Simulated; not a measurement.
# RbZnH3 (model cell, started as cubic perovskite with Zn in the octahedra), mode at q = (0, -0.5, -0.5) of 907.0i cm⁻¹, pattern of space group no. 127: energy from the parent against largest atomic shift, fitted and tested on a withheld row

System: RbZnH3 (model cell, started as cubic perovskite with Zn in the octahedra), mode at q = (0, -0.5, -0.5) of 907.0i cm⁻¹, pattern of space group no. 127, 2 Rb, 2 Zn and 6 H in the cell. Cell as run: a = 3.891, b = 5.503, c = 5.503 Å, angles 90.0, 90.0, 90.0°, 10 atoms. From the study “What RbZnH3 (model cell, started as cubic perovskite with Zn in the octahedra) distorts into”.

Method: DFT PBEsol, scalar-relativistic, plane waves, PAW; PAW set soft_1. Settings shared by all rows: cutoff 420 eV. Each path keeps the symmetry of its pattern, so a lower phase may lie along a pattern not tried. A phonon run warned that its eigensolver left some bands unconverged in a pass. The starting cell was built on a prototype and not taken from a measurement, so the phase need not exist.

Results; the value marked ? is withheld:

```csv
largest atomic shift (Å),energy from the parent (meV/atom)
0,0.00
0.04,-0.74
0.08,-2.86
0.14,-7.22
0.22,?
0.32,-5.20
0.45,45.61
```

What energy from the parent should the row at largest atomic shift = 0.22 Å hold? Fit a suitable law to the other rows.

**Law.** Measured from the parent, where it is zero, the energy is expanded in even powers of the amplitude, as for a mode whose two signs are alike. In symbols, E = c2 u² + c4 u⁴ + c6 u⁶, with energy from the parent in meV/atom.

**Fit.** Least squares on 5 rows gives c2 = -458.683, c4 = 4603.83 and c6 = -6056.63.

```
largest atomic shift (Å)  computed     fit  computed − fit
                    0.04     -0.74  -0.722          -0.018
                    0.08     -2.86  -2.749          -0.111
                    0.14     -7.22  -7.267           0.047
                    0.32     -5.20  -5.198          -0.002
                    0.45     45.61  45.610           0.000
```

The quadratic term is negative, so the parent is unstable along this mode; the fit's minimum lies at u = 0.237 Å, 12.3 meV/atom down.

**Prediction.** At largest atomic shift = 0.22 Å the law predicts -12.102 meV/atom. The computed value is -11.48 meV/atom, 0.622 above the prediction (5.1 % of it). The row lies between fitted rows, so this is an interpolation. The miss is 11 times the rms residual of the fit, 0.055.

Measured cost of this study's runs, whether or not they are used above (PBEsol, RbZnH3, cutoff 420 eV), all on 8 threads of Intel Xeon at 2.80GHz (Skylake/Cascade Lake), shared host:

| run | atoms | k-mesh | q-mesh | runs | wall time |
| --- | --- | --- | --- | --- | --- |
| SCF | 5 | 4×4×4 | – | 1 | 0.46 s |
| cell relaxation | 5 | 10×10×10 | – | 2 | 1.4 to 4.3 s each |
| cell relaxation | 5 | 12×12×12 | – | 1 | 1.9 s |
| DFPT phonons | 5 | 12×12×12 | – | 1 | 18 s |
| DFPT phonons | 5 | 12×12×12 | 4×4×4 | 1 | 6.7 min |
| SCF | 10 | 10×8×8 | – | 7 | 2.7 to 2.8 s each |

[Logs are printed without paths, hosts, clocks, repeated set-up lines and the standing remarks that a program may print on its own settings, such as how far it seeks lower states.]

[Hosts, paths, dates, database ids (printed as entryN), source tags and the programs' standing remarks are cut or masked in the printed files.]
